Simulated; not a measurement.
# Ag(111) / 5.0 Å / 3 layers Pt(111) / 4.5 Å / Ag(111): current against voltage

Wanted: I(V), the biased transmission and the potential profile of Ag(111) / 5.0 Å / 3 layers Pt(111) / 4.5 Å / Ag(111).

Method: plane-wave DFT, PBE, PAW files; density and current solved under bias between two reservoirs (Landauer), atoms on ideal sites.

## 1. The starting structure

The cell holds 25 atoms: 22 Ag and 3 Pt. Cell: a = 2.889 Å, b = 2.889 Å, c = 74.855 Å, α = 90.0°, β = 90.0°, γ = 120.0°. It derives from Ag and Pt. Regions: left lead, 11 atoms (11 Ag); right lead, 11 atoms (11 Ag); film, 3 atoms (3 Pt). Vacuum lies along c.

## 2. With a voltage probe of 50 meV

The density is solved on a 8×8 mesh with one point along the slab's normal, since vacuum closes the cell; the transmission takes a finer 14×14 mesh, because tunnelling weighs small parts of the zone. The current is taken at 300 K, and the energy step of 0.036 eV resolves that Fermi function; the density is filled with the wider smearing of 0.1 eV, which the coarser mesh needs. The outer part of each lead acts as a reservoir. The middle film gets a voltage probe: a level width of 0.05 eV and a Fermi level of its own, at which no net current enters it.

Input file input.yaml:

```yaml
crystal:
  lattice:
    - [2.8893797293, 0.0, 0.0]
    - [-1.4446898646, 2.5022762467, 0.0]
    - [0.0, 0.0, 74.8548177663]
  atoms:
    - { symbol: Ag, position: [0.0, 0.0, 0.093514355] }
    - { symbol: Ag, position: [0.3333333333, 0.6666666667, 0.1250309459] }
    - { symbol: Ag, position: [0.6666666667, 0.3333333333, 0.1565475368] }
    - { symbol: Ag, position: [0.0, 0.0, 0.1880641277] }
    - { symbol: Ag, position: [0.3333333333, 0.6666666667, 0.2195807187] }
    - { symbol: Ag, position: [0.6666666667, 0.3333333333, 0.2510973096] }
    - { symbol: Ag, position: [0.0, 0.0, 0.2826139005] }
    - { symbol: Ag, position: [0.3333333333, 0.6666666667, 0.3141304914] }
    - { symbol: Ag, position: [0.6666666667, 0.3333333333, 0.3456470823] }
    - { symbol: Ag, position: [0.0, 0.0, 0.3771636733] }
    - { symbol: Ag, position: [0.3333333333, 0.6666666667, 0.4086802642] }
    - { symbol: Pt, position: [0.6666666667, 0.3333333333, 0.475476232] }
    - { symbol: Pt, position: [0.0, 0.0, 0.5033397984] }
    - { symbol: Pt, position: [0.3333333333, 0.6666666667, 0.5312033648] }
    - { symbol: Ag, position: [0.0, 0.0, 0.5913197358] }
    - { symbol: Ag, position: [0.3333333333, 0.6666666667, 0.6228363267] }
    - { symbol: Ag, position: [0.6666666667, 0.3333333333, 0.6543529177] }
    - { symbol: Ag, position: [0.0, 0.0, 0.6858695086] }
    - { symbol: Ag, position: [0.3333333333, 0.6666666667, 0.7173860995] }
    - { symbol: Ag, position: [0.6666666667, 0.3333333333, 0.7489026904] }
    - { symbol: Ag, position: [0.0, 0.0, 0.7804192813] }
    - { symbol: Ag, position: [0.3333333333, 0.6666666667, 0.8119358723] }
    - { symbol: Ag, position: [0.6666666667, 0.3333333333, 0.8434524632] }
    - { symbol: Ag, position: [0.0, 0.0, 0.8749690541] }
    - { symbol: Ag, position: [0.3333333333, 0.6666666667, 0.906485645] }
kpoints:
  mp_grid: { grid: [8, 8, 1] }
hamiltonian:
  xc: pbe
scf:
  occupations: { method: fermi_dirac, width: 0.1 }
  max_iter: 80
output:
  current_voltage:
    leads: [[4, 5], [18, 19]]
    bias: [0.5]
    kmesh: [14, 14]
    de: 0.036
    electrode_ends: [10, 14]
    voltage_probe: { sites: [11, 13], broadening: 0.05 }
  write_potential: true
  write_density: true
  volumetric_format: npy
```

On the command line:

```console
$ dft run input.yaml --threads 4 --pin off --max-ram 15360MiB --backend cpu --events-out ev --progress --plain --runs-dir out
```

Numbers of over 12 decimals in the logs are rounded to 6 here.

The program printed:

```text
Engine: dft, x86_64-unknown-linux-gnu
Pseudopotentials: kind: paw
Pseudopotential: Ag, paw, valence charge 19, recommended cutoff 420 eV (normal), Ag.paw
Pseudopotential: Pt, paw, valence charge 18, recommended cutoff 420 eV (normal), Pt.paw
Functional definition: PBE
  parameter kappa = 0.804
  parameter beta = 0.066725
  exchange = pbe_x(kappa = kappa, mu = beta*pi^2/3)
  correlation = pbe_c(beta = beta)
Crystal: 25 atoms, lattice volume = 541.202 Å³
Basis set: ecut = 420 eV, 10559 PW (Γ)
Bands: 284, of which v1, the nominal top of the filled ones, is band 236 counted from 1 (235 counted from 0)
Symmetry: 6 space group operations
Space group: P3m1 (ITA 156), of the structure as read, at distance tolerance 8.1e-5 Å
k-points: 10 of 64 (time reversal used)
Non-local potential: Ag, projectors of the file, l = 0: 3, l = 1: 2, l = 2: 2, l = 3: 1
Non-local potential: Pt, projectors of the file, l = 0: 3, l = 1: 2, l = 2: 2, l = 3: 1
PAW form: soft (Blöchl's): semilocal exchange-correlation on the pseudo side does not see the compensation charge
PAW one-centre angular grid: Ag, 590 points (default); XC on 64 Gauss nodes
PAW one-centre angular grid: Pt, 590 points (default); XC on 64 Gauss nodes
Initial density: superposition of atomic densities (neutral atoms: chi_scale 0, normalization atom), corrected by the library's trained network
Initial wavefunctions: pseudopotential atomic-orbital guess
Functional: x = pbe(κ = 0.804, μ = 0.219515), c = pbe(β = 0.066725)
SCF iter   1: F=—  HF=-204558.069474 eV  |F-HF|=—  |Δ(HF+E_count)|=         —  Δρ=8.07e-3  dr2=4.48e1  ethr=1.77e-3  ⟨swp⟩=5.4  Hψ=9631  notcnv=0  defer=206
preconditioner: auto → LDOS  [metal: Δε(μ)=0.021 eV  Ē_g=10.187 eV  σ=0.100 eV  W_gap=0.05  n_scr=188 (ndim 8)  ℏωp=26.3 eV  f_vac=0.200  D(μ)=13.44/eV (n_scr^D=50)  β→1.0]
SCF iter   2: F=—  HF=-204557.941589 eV  |F-HF|=—  |Δ(HF+E_count)|=   1.28e-1  Δρ=1.71e-3  dr2=7.14e-2  ethr=1.77e-3  ⟨swp⟩=1.5  Hψ=3301  notcnv=0  defer=217
SCF iter   3: F=—  HF=-204557.941052 eV  |F-HF|=—  |Δ(HF+E_count)|=   5.37e-4  Δρ=1.54e-3  dr2=4.96e-2  ethr=1.51e-5  ⟨swp⟩=2.4  Hψ=5085  notcnv=0  defer=249
SCF iter   4: F=—  HF=-204557.936593 eV  |F-HF|=—  |Δ(HF+E_count)|=   4.46e-3  Δρ=3.11e-4  dr2=1.91e-3  ethr=1.05e-5  ⟨swp⟩=2.3  Hψ=3948  notcnv=0  defer=249
SCF iter   5: F=—  HF=-204557.936503 eV  |F-HF|=—  |Δ(HF+E_count)|=   8.95e-5  Δρ=1.02e-4  dr2=3.97e-4  ethr=4.05e-7  ⟨swp⟩=2.5  Hψ=4495  notcnv=0  defer=249
SCF iter   6: F=—  HF=-204557.936455 eV  |F-HF|=—  |Δ(HF+E_count)|=   4.80e-5  Δρ=4.21e-5  dr2=6.70e-5  ethr=8.40e-8  ⟨swp⟩=2.0  Hψ=3585  notcnv=0  defer=249
SCF iter   7: F=—  HF=-204557.937320 eV  |F-HF|=—  |Δ(HF+E_count)|=   8.65e-4  Δρ=1.82e-5  dr2=5.22e-6  ethr=1.42e-8  ⟨swp⟩=1.8  Hψ=3092  notcnv=0  defer=247
SCF iter   8: F=—  HF=-204557.937320 eV  |F-HF|=—  |Δ(HF+E_count)|=   1.51e-7  Δρ=9.12e-6  dr2=1.29e-6  ethr=1.11e-9  ⟨swp⟩=2.0  Hψ=3899  notcnv=0  defer=247
SCF iter   9: F=—  HF=-204557.937320 eV  |F-HF|=—  |Δ(HF+E_count)|=   4.53e-8  Δρ=4.24e-6  dr2=3.82e-7  ethr=2.72e-10  ⟨swp⟩=2.0  Hψ=3885  notcnv=0  defer=247
SCF iter  10: F=-204557.937320 eV  HF=-204557.937320 eV  |F-HF|=6.23e-8  |Δ(HF+E_count)|=   1.89e-8  Δρ=1.84e-6  dr2=6.79e-8  ethr=2.12e-11  ⟨swp⟩=11.6  Hψ=13090  notcnv=0
SCF 1 converged in 10 iterations: F = -204557.937320 eV  dr2 = 6.79e-8
  greatest PAW one-centre occupation: 1.000 electrons in one spin orbital (limit 2), on the Ag atom at site 16 (counted from 0), in its partial waves of l = 0
bias +0 V, iteration  1: dr2 1.03e-1 eV, mean Fermi level 12.9492 eV
bias +0 V, iteration  2: dr2 3.78e-3 eV, mean Fermi level 12.9473 eV
bias +0 V, iteration  3: dr2 5.70e-4 eV, mean Fermi level 12.9511 eV
bias +0 V, iteration  4: dr2 3.79e-5 eV, mean Fermi level 12.9512 eV
bias +0 V, iteration  5: dr2 1.18e-6 eV, mean Fermi level 12.9515 eV
bias +0 V, iteration  6: dr2 2.62e-7 eV, mean Fermi level 12.9516 eV
bias +0 V, iteration  7: dr2 2.87e-8 eV, mean Fermi level 12.9517 eV
transmission: 110 of 1056 steps passed
transmission: 214 of 1056 steps passed
[...]
transmission: 1056 of 1056 steps passed
bias +0.5 V, iteration  1: dr2 1.05e2 eV, mean Fermi level 13.0169 eV
bias +0.5 V, iteration  2: dr2 1.32e1 eV, mean Fermi level 12.9802 eV
bias +0.5 V, iteration  3: dr2 4.20e-1 eV, mean Fermi level 12.9651 eV
bias +0.5 V, iteration  4: dr2 3.31e-3 eV, mean Fermi level 12.9624 eV
bias +0.5 V, iteration  5: dr2 9.42e-5 eV, mean Fermi level 12.9628 eV
bias +0.5 V, iteration  6: dr2 1.26e-4 eV, mean Fermi level 12.9630 eV
bias +0.5 V, iteration  7: dr2 3.96e-6 eV, mean Fermi level 12.9629 eV
bias +0.5 V, iteration  8: dr2 3.81e-7 eV, mean Fermi level 12.9628 eV
bias +0.5 V, iteration  9: dr2 8.91e-8 eV, mean Fermi level 12.9628 eV
transmission: 110 of 1056 steps passed
transmission: 214 of 1056 steps passed
[...]
transmission: 1056 of 1056 steps passed
bias +0.5 V, iteration  1: dr2 1.79e0 eV, mean Fermi level 12.9867 eV
bias +0.5 V, iteration  2: dr2 9.63e-2 eV, mean Fermi level 12.9702 eV
bias +0.5 V, iteration  3: dr2 9.93e-3 eV, mean Fermi level 12.9696 eV
bias +0.5 V, iteration  4: dr2 5.74e-4 eV, mean Fermi level 12.9684 eV
bias +0.5 V, iteration  5: dr2 1.21e-5 eV, mean Fermi level 12.9684 eV
bias +0.5 V, iteration  6: dr2 3.47e-6 eV, mean Fermi level 12.9684 eV
bias +0.5 V, iteration  7: dr2 1.06e-7 eV, mean Fermi level 12.9684 eV
bias +0.5 V, iteration  8: dr2 7.05e-8 eV, mean Fermi level 12.9684 eV
transmission: 110 of 1056 steps passed
transmission: 214 of 1056 steps passed
[...]
transmission: 1056 of 1056 steps passed
bias +0.5 V, iteration  1: dr2 2.66e-1 eV, mean Fermi level 12.9592 eV
bias +0.5 V, iteration  2: dr2 1.51e-2 eV, mean Fermi level 12.9656 eV
bias +0.5 V, iteration  3: dr2 1.08e-3 eV, mean Fermi level 12.9658 eV
bias +0.5 V, iteration  4: dr2 9.82e-5 eV, mean Fermi level 12.9662 eV
bias +0.5 V, iteration  5: dr2 1.83e-6 eV, mean Fermi level 12.9663 eV
bias +0.5 V, iteration  6: dr2 5.56e-7 eV, mean Fermi level 12.9662 eV
bias +0.5 V, iteration  7: dr2 1.77e-8 eV, mean Fermi level 12.9662 eV
transmission: 110 of 1056 steps passed
transmission: 214 of 1056 steps passed
[...]
transmission: 1056 of 1056 steps passed
WARN: The output density's exchange-correlation potential varies sharply where the density is thin. Do not read a vacuum level from v_tot or v_xc, or from such a field of the output density. On a cell that repeats whose density bears no net charge and no dipole along the vacuum's axis use v_es (v_loc + v_h of the components); under efield.dipole_correction with no amplitude use v_es + v_field, which holds any externa [...]
SCF converged after 10 iterations
Free energy (F): -204557.937320 eV
Harris-Foulkes:  -204557.937320 eV  (|F-HF|=6.23e-8)
Internal energy: -204557.494212 eV  (E = F + TS)
E sigma→0 (E₀):  -204557.715766 eV
Entropy (-TS):   -0.443108 eV (-17.724 meV/atom)
Fermi energy:    12.943585 eV
--- Per-component energies (eV) ---
  E_band       = -7891.229014
  E_kinetic    = 13515.351135
  E_local      = -674871.765588  (includes V_loc(G=0)·N_el)
  E_nonlocal   = 2360.953745
  E_hartree    = 333549.088471
  E_xc         = -4850.825913
  E_vxc        = -6073.867803  (∫ρ·V_xc dr)
  E_paw        = -114206.977704  (= ΣΔE_a)
  E_vpaw       = -9920.080639  (= ΣTr[D̂ρ^β])
  E_aug_tail   = 0.007789  (compensation charges beyond the density's cutoff)
  E_ewald      = 239946.673851
  E_smearing   = -0.443108  (= −TS)
  E_closure    = -0.000000  (closes the sum)
  Σ components = -204557.937320   (vs F -204557.937320, Δ=0.00e0)
--- Band table (eV; the first three rows and the last of 10) ---
  k-point 0: bands = [... 232 lower, 10.0188, 10.0439, 10.1276, 10.1276, 10.1452, 10.8002, 10.8204, 11.5059, ... 44 higher]
  k-point 1: bands = [... 232 lower, 10.3383, 10.3946, 10.4686, 10.8497, 10.9585, 11.0062, 11.3313, 11.4787, ... 44 higher]
  k-point 2: bands = [... 232 lower, 10.6869, 11.3528, 11.3765, 11.4058, 11.5013, 11.5235, 12.1537, 12.1752, ... 44 higher]
  k-point 9: bands = [... 232 lower, 15.2913, 15.4256, 15.4257, 15.6166, 15.6166, 15.8548, 15.8549, 16.1187, ... 44 higher]
--- Current–voltage curve ---
  leads      : [4, 5] from 7.00 to 30.59 and [18, 19] from 44.26 to 67.85 Å, reservoirs outside 22.01 and 52.84
  electrodes : end at 30.59 and 44.26 Å
  density    : 300 bands, filled at a thermal energy of 1.000e-1 eV; current at 300 K
  bias (V)   current (A)   every other point   every other energy   edges, levels   drop (V)   electrons moved   misfit (meV)   iterations
        +0      0.0000e0            0.0000e0             0.0000e0        0.0000e0     +0.000            0.00e0           45.6   7
      +0.5     1.5246e-6           1.0869e-6            1.5246e-6      1.5439e-12     +0.478           5.48e-3           45.9   24
  At 0 V the conductance is 3.7016e-6 S, 5.1198e13 S/m².
```

The job ended after 4.8 min (4 threads of Intel Xeon Platinum 8488C (Sapphire Rapids), shared host; peak memory 3.8 GiB).

The column dr2 measures how far the density is from self-consistency, as an energy; F and HF (Harris–Foulkes) agree once it is small.

Numbers from this step:

```
free energy                               : -204557.9373 eV
energy at zero smearing                   : -204557.7158 eV
Fermi energy                              : 12.94 eV
conductance at 0 V                        : 5.12e13 S/m²
conductance at 0 V per cell               : 0.04777 G₀
current at 0.5 V                          : 1.52e-6 A
voltage drop at 0.5 V                     : 0.4781 V
cell area                                 : 7.230 Å²
I/V at the lowest positive bias, per cell : 0.03935 G₀
```

Cell area 7.230 Å². The current through one cell, I by bias:

```tsv
bias (V)	current through one cell, I (μA)
0.000	0
0.500	1.52
```

Curves for up to five of the biases; the window between the two Fermi levels is ±V/2. The transmission per spin, zone mean by energy, zero at the mean Fermi level; read off at these points:

```tsv
energy (eV)	0 V	0.5 V
-0.540	-	0.0290
-0.504	-	0.0268
-0.468	-	0.0250
-0.432	-	0.0250
-0.396	-	0.0252
-0.360	-	0.0231
-0.324	-	0.0196
-0.288	0.0270	0.0173
-0.252	0.0257	0.0171
-0.216	0.0226	0.0180
-0.180	0.0196	0.0165
-0.144	0.0185	0.0134
-0.108	0.0193	0.0107
-0.072	0.0208	0.00916
-0.036	0.0190	0.00955
0.000	0.0149	0.0106
0.036	0.0117	0.0118
0.072	0.0103	0.0120
0.108	0.0108	0.0115
0.144	0.0119	0.0126
0.180	0.0131	0.0148
0.216	0.0128	0.0182
0.252	0.0128	0.0222
0.288	0.0147	0.0252
0.324	-	0.0265
0.360	-	0.0265
0.396	-	0.0257
0.432	-	0.0238
0.468	-	0.0210
0.504	-	0.0160
0.540	-	0.0144
```

The open channels of the leads at 0 V, zone mean by energy, zero at the Fermi level:

```tsv
energy (eV)	channels left	channels right
-0.288	0.842	0.842
-0.252	0.842	0.842
-0.216	0.842	0.842
-0.180	0.842	0.842
-0.144	0.842	0.842
-0.108	0.842	0.842
-0.072	0.842	0.842
-0.036	0.842	0.842
0.000	0.842	0.842
0.036	0.842	0.842
0.072	0.811	0.811
0.108	0.811	0.811
0.144	0.811	0.811
0.180	0.811	0.811
0.216	0.811	0.811
0.252	0.811	0.811
0.288	0.811	0.811
```

Hartree potential energy less that at 0 V, planar mean, 0.5 V against z:

z (Å), Hartree potential energy less that at 0 V, planar mean, 0.5 V (eV) and a bar from the least value:
```
        0      0.016 ###############
        2      0.108 #####################
        4      0.200 ##########################
        6      0.263 ##############################
        8      0.264 ##############################
       10      0.263 ##############################
       12      0.262 ##############################
       14      0.261 ##############################
       16      0.259 ##############################
       18      0.254 #############################
       20      0.251 #############################
       22      0.253 #############################
       24      0.254 #############################
       26      0.254 #############################
       28      0.261 ##############################
       30      0.247 #############################
       32      0.194 ##########################
       34     -0.058 ###########
       36     -0.121 #######
       38     -0.129 ######
       40     -0.123 #######
       42     -0.134 ######
       44     -0.220 #
       46     -0.224 #
       48     -0.222 #
       50     -0.220 #
       52     -0.224 #
       54     -0.227 
       56     -0.227 
       58     -0.228 
       60     -0.232 
       62     -0.232 
       64     -0.233 
       66     -0.235 
       68     -0.235 
       70     -0.204 ##
       72     -0.116 #######
       74     -0.024 #############
```

The biased cycles converged, and the potential of a lead differs from one period to the next by at most 46 meV, within some hundredths of an eV as wanted.

By hand: at 0.5 V the transmission averages 0.0130 per spin between −V/2 and V/2, so I ≈ G0 T V = 7.748×10⁻⁵ S × 0.0130 × 0.5 V = 5.0e-7 A, against 1.5e-6 A from the program's sum. The listed transmission is the coherent part alone; the rest of the current passes by way of the voltage probe.

(Part 1 of 2 ends here.)

[Logs are printed without paths, hosts, clocks, repeated set-up lines and the standing remarks that a program may print on its own settings, such as how far it seeks lower states.]

[Hosts, paths, dates, database ids (printed as entryN), source tags and the programs' standing remarks are cut or masked in the printed files.]
